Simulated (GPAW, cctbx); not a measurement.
# Bonding in Ga2Co2S5 as X-rays see it

Question: by how much does bonding change the X-ray structure factors of Ga2Co2S5, how firmly does DFT give the change, and what does a routine refinement make of it?

The start was made by putting kin elements into a known structure type; the compound need not exist, or be stable, in this form. All numbers below are calculated.

**1. Find the equilibrium geometry**

The density hangs on the geometry, so cell and atoms are relaxed first, with the symmetry held. The cutoff is set higher than for the density because stress converges slowly with plane waves.

Settings: GPAW 26.7.0, PBE, 570 eV, 5×5×1 k-points (along the axes of the calculation cell), Fermi–Dirac width 0.05 eV, spin-polarised, BFGS to 0.03 eV/Å.

```text
cell
1.0
     3.603000000    0.000000000    0.000000000
    -1.801500000    3.120289530    0.000000000
     0.000000000    0.000000000   15.117000000
Ga Co S
2 2 5
Direct
0.666666667 0.333333333 0.169500000
0.333333333 0.666666667 0.830500000
0.666666667 0.333333333 0.601200000
0.333333333 0.666666667 0.398800000
0.666666667 0.333333333 0.893600000
0.333333333 0.666666667 0.106400000
0.666666667 0.333333333 0.317300000
0.333333333 0.666666667 0.682700000
0.000000000 0.000000000 0.500000000
```

```console
$ OMP_NUM_THREADS=1 mpirun -n 4 gpaw python run.py > gpaw.log
```

```text
BFGS:    0      -45.823659        1.566171
BFGS:    1      -45.947181        1.433243
BFGS:    2      -46.400398        0.641755
BFGS:    3      -46.435552        0.682976
...
BFGS:   25      -46.675480        0.105881
BFGS:   26      -46.680030        0.044949
BFGS:   27      -46.681826        0.007533
cell  3.5510 3.5510 15.1809  90.00 90.00 120.00
volume 165.782 A^3, largest force 0.008 eV/A, largest stress 0.02 GPa
```

After 27 steps the volume has changed by -2.5 % and the energy by -0.858 eV; the largest stress left is 0.02 GPa. It took 6.7 min on 4 cores of Arm Neoverse V1 (shared host), peak memory 1.3 GiB.

Relaxed structure: P-3m1 (no. 164), a = 3.5510 Å, b = 3.5510 Å, c = 15.1809 Å, α = 90.00°, β = 90.00°, γ = 120.00°.

```csv
atom,mult.,x,y,z
Ga1,2,2/3,1/3,0.1921
Co1,2,2/3,1/3,0.5941
S1,2,2/3,1/3,0.8817
S2,2,2/3,1/3,0.3428
S3,1,0,0,1/2
```

**2. The all-electron density**

X-rays see the whole electron density, so the PAW density is rebuilt with its core regions. Subtracting spherical free atoms from the same code cancels the cores and leaves the deformation density Δρ, the part due to bonding.

Settings: PBE, 450 eV, 6×6×2 k-points (along the axes of the calculation cell), Fermi–Dirac width 0.05 eV, spin-polarised; primitive cell of 9 atoms.

```console
$ OMP_NUM_THREADS=1 mpirun -n 4 gpaw python run.py > gpaw.log
```

```text
|iter:   1|       0s |  -47.786750 | +0.29 |       |  +4.0047|
|iter:   2|       2s |  -46.763199 | -0.98 | -0.80 |  +3.8791|
|iter:   3|       5s |  -46.188217 | -1.53 | -0.91 |  +3.5702|
...
|iter:  11|      23s |  -46.339922c| -5.65 | -3.31 |  +1.9796|
|iter:  12|      25s |  -46.339900c| -6.59 | -3.77 |  +1.9801|
|iter:  13|      28s |  -46.339895c| -7.41c| -4.23c|  +1.9801|
```

```text
grid (36, 36, 150)  electrons 196.000  moved by bonding 2.343 e
deformation density beyond 0.5 A of the nuclei: max 0.752, min -0.816 e/A^3
atom        x       y       z   Voronoi charge  moment
Ga1    0.6667  0.3333  0.1921      0.263      -0.00
Ga2    0.3333  0.6667  0.8079      0.263      -0.00
Co3    0.6667  0.3333  0.5941     -0.076       0.91
Co4    0.3333  0.6667  0.4059     -0.076       0.91
S 5    0.6667  0.3333  0.8817     -0.172       0.00
S 6    0.3333  0.6667  0.1183     -0.172       0.00
S 7    0.6667  0.3333  0.3428     -0.014       0.03
S 8    0.3333  0.6667  0.6572     -0.014       0.03
S 9    0.0000  0.0000  0.5000     -0.004      -0.06
mean inner potential of superposed free atoms 15.381 V
total magnetic moment 1.980 muB
```

Deformation density in a plane through the shortest contact of the Co atom at the origin, in 0.01 e/Å³ (clipped at ±99); x from -1.6 to 3.9 Å, y from 2.4 down to -2.4 Å:

```text
 10  12   .   .   .  -5  -2  -1  -1  -1  -2  -2  -2  -1   0   0
  9   9   .   .   .  -5  -2  -2  -1  -1  -1  -1  -1  -1  -1  -1
  2   1  -1   8  11   4   0  -1  -1  -1  -1  -1  -1  -1  -1  -1
 -1  -1   3  10  10   5   1  -1  -1  -2  -2  -1   1   0  -1  -1
 -1  -1   1   3  -8  -1   2   1   2  -1  -5  -3   1   1   0  -1
  1   0  -1  13   .  40   1   3   9   5  -8   .  -4  -1  -1  -1
  4   2  -9 -74   .   . -44   2  13  10   .   . -10  -5  -2  -1
  3   2  -3   8   . -35   8   4   6   1  -4   .   2  -1  -1  -1
  1   0  -2   1  -8 -11  -1  -1   0  -1   4  13  11   4   0  -1
  0  -1  -2  -1   1   2   1   0  -1   0   4   7   3   2   0   0
 -1  -2  -1   0   3   4   2   0   0  -1   2  -2 -41  11   3   3
 -2  -2   0   1  -1  -2  -3   0   3  -1  -7   .   .   . -14   6
  3  -1   2   2  -2   .   .   1   5   0 -16   .   .   .  -5   7
```

Atoms in or within 0.15 Å of the plane: Co (2.8, -2.2), Co (0.0, 0.0), S (2.3, 0.0), S (-0.5, 2.2) Å. Dots mark points within about 0.45 Å of a nucleus; large values next to them are atomic features.

Co gains most (-0.08 e) and Ga loses most (+0.26 e), in averages over each element's sites, which isn't the order of electronegativity: valence and coordination count too, and Voronoi cells cut space at the midplane whatever the atoms' sizes. Such charges fall far short of formal ones, since overlapping free atoms already put density on their neighbours. Along the shortest contact from the Co atom at the map's origin, Co–S at 2.26 Å, Δρ is +0.09 e/Å³ at the midpoint and highest, +0.14, 1.39 Å from Co (points within 0.5 Å of a nucleus left out): the build-up leans to one atom, as in a polar bond or on the flank of an anion. At the midpoints of other shortest contacts it is +0.14 (Ga–S, 2.29 Å) and -0.01 (S–S, 3.15 Å) e/Å³. Point values carry grid noise of about 0.01 e/Å³. The cell's moment is 1.98 μB; the largest inside an atomic sphere is 0.91 μB. The run needed 13 iterations, 37 s.

**3. Structure factors**

The Fourier components of Δρ, added to those of the free atoms, give the static X-ray structure factors; the Mott–Bethe relation turns them into the Fourier components V of the potential that fast electrons feel.

```text
static structure factors of the conventional cell: F in electrons, V (Mott-Bethe) in volts
   h  k  l      d  |F| table  |F| free   |F| DFT   change   |V| free  |V| DFT  change %
   0  0  1 15.1809    32.420    32.436    32.534    0.098     2.578    1.954    -24.2
   0  0  2  7.5905    19.264    19.233    19.108   -0.125     0.885    1.084     22.5
   0  0  3  5.0603    44.624    44.622    44.450   -0.172     2.546    2.668      4.8
   0  0  4  3.7952    58.205    58.231    58.964    0.733     4.264    3.972     -6.9
   1  0  0  3.0753    60.914    60.915    61.374    0.459     3.421    3.301     -3.5
   0  0  5  3.0362    56.856    56.771    56.724   -0.047     1.624    1.636      0.7
   1  0 -1  3.0140    29.248    29.360    29.080   -0.280     1.687    1.757      4.2
   1  0  1  3.0140    19.017    19.024    18.707   -0.318     0.475    0.555     16.8
   1  0  2  2.8502    52.215    52.129    52.180    0.051     1.720    1.708     -0.7
   1  0 -2  2.8502     0.642     0.817     1.088    0.270     1.614    1.553     -3.8
   1  0  3  2.6280    66.174    66.090    66.564    0.474     4.086    3.995     -2.2
   1  0 -3  2.6280    71.169    71.037    71.296    0.259     3.183    3.133     -1.6
   0  0  6  2.5302    16.318    16.486    16.715    0.229     1.322    1.282     -3.1
   1  0  4  2.3893    34.406    34.374    34.825    0.451     2.994    2.923     -2.4
```

The largest X-ray change is +0.73 e on 004, 1.3 % of |F|. For electrons V goes as (Z − F)/g², so a change of F counts against Z − F, which is small at low angle and wherever the atoms' terms cancel: |V| of 001 moves by -24.2 % (2.58 to 1.95 V) against +0.3 % in |F|. The last three rows still change by up to 0.45 e; the table stops while the angles are still low. The tabulated Hartree–Fock atoms differ from the free DFT atoms by up to 0.17 e, so the choice of reference atom matters too.

**4. The functional ladder**

The same geometry is run with other functionals, to see whether the bonding signal is larger than the spread between approximations. Free atoms are LDA for LDA and PBE otherwise. Any other changed setting is in the row's label.

| run | ΔF 004 (e) | ΔF 103 (e) | ΔF 100 (e) | q(Co) (e) | moved (e) | time |
| --- | --- | --- | --- | --- | --- | --- |
| PBE | +0.733 | +0.474 | +0.459 | -0.076 | 2.343 | 37 s |
| LDA | +0.703 | +0.445 | +0.442 | -0.108 | 2.173 | 39 s |
| RPBE | +0.761 | +0.494 | +0.473 | -0.063 | 2.454 | 37 s |

At the base's settings ΔF(004) spans +0.703 to +0.761 e, a spread of 8 % of the PBE value; over the three listed reflections the spread is at most 10 %, so sign and size hold across the functionals. The magnetic state differs between the runs (cell moments PBE 1.98, LDA 1.29, RPBE 2.00 μB), and that enters the spread. Times are from shared hosts.

**5. Refining ordinary atoms against data with bonding**

Routine crystallography fits spherical atoms. To see the bias, intensities are simulated from tabulated atoms plus the DFT change ΔF, so that bonding alone can misfit (10832 reflections of the full sphere, merged to the counts below, to 0.4 Å, 0.5 % proportional noise plus counting noise, assumed isotropic U as listed, Δρ smeared by the mean U) and refined with cctbx over different ranges.

| range | data | R1 | GooF | U Ga1 (true 0.006) | U Co1 (true 0.0063) | U S1 (true 0.0074) | U S2 (true 0.0074) | largest shift (Å) | Δρ max, min (e/Å³) |
| --- | --- | --- | --- | --- | --- | --- | --- | --- | --- |
| all data | 1144 | 0.0082 | 1.31 | 0.0060 | 0.0063 | 0.0074 | 0.0074 | 0.0002 | 0.84, -1.04 |
| low resolution, d > 0.84 | 159 | 0.0054 | 1.72 | 0.0060 | 0.0063 | 0.0074 | 0.0074 | 0.0005 | 0.19, -0.12 |
| high order, d < 0.75 | 934 | 0.0100 | 1.23 | 0.0060 | 0.0063 | 0.0074 | 0.0074 | 0.0003 | 0.72, -0.95 |
| occupancies free, d > 0.7 | 250 | 0.0055 | 1.60 | 0.0059 | 0.0065 | 0.0073 | 0.0075 | 0.0002 | 0.24, -0.27 |

With all data GooF is 1.31, so the misfit of spherical atoms stands above the noise; the top residual peak lies 0.48 Å from Co and 2.11 Å from S. No U is off by more than 3 s.u. at low resolution. With Ga1 held at 1 and the scale free, the other occupancies refine to Co1 1.005(0.002), S1 0.999(0.003), S2 1.002(0.003) and S3 0.998(0.003), within three s.u. of full.

**6. Answer**

Bonding moves 2.34 e in the primitive cell of Ga2Co2S5 and changes the structure factors of the conventional cell in the table above by at most 0.73 e (004, 1.3 %), and among reflections above 2 % of the strongest by up to 1.7 % (101). The shortest bond, Co–S, has Δρ = +0.09 e/Å³ at its midpoint, on a slope that rises towards one atom. At the base's settings ΔF(004) spans +0.703 to +0.761 e, a spread of 8 % of the PBE value; over the three listed reflections the spread is at most 10 %, so sign and size hold across the functionals. With all data GooF is 1.31, so the misfit of spherical atoms stands above the noise. Limits: static density, frozen cores, no spin–orbit coupling; a ferromagnetic start is the only order tried, and the real ground state may be antiferromagnetic or insulating; no Hubbard U on Co.

[Outputs are excerpts: Python notices, other lines and further rows are left out; steps that failed or that the build refused (PBEsol, TPSS) are not shown.]

[Logs are printed without paths, hosts, clocks, repeated set-up lines and the standing remarks that a program may print on its own settings, such as how far it seeks lower states.]
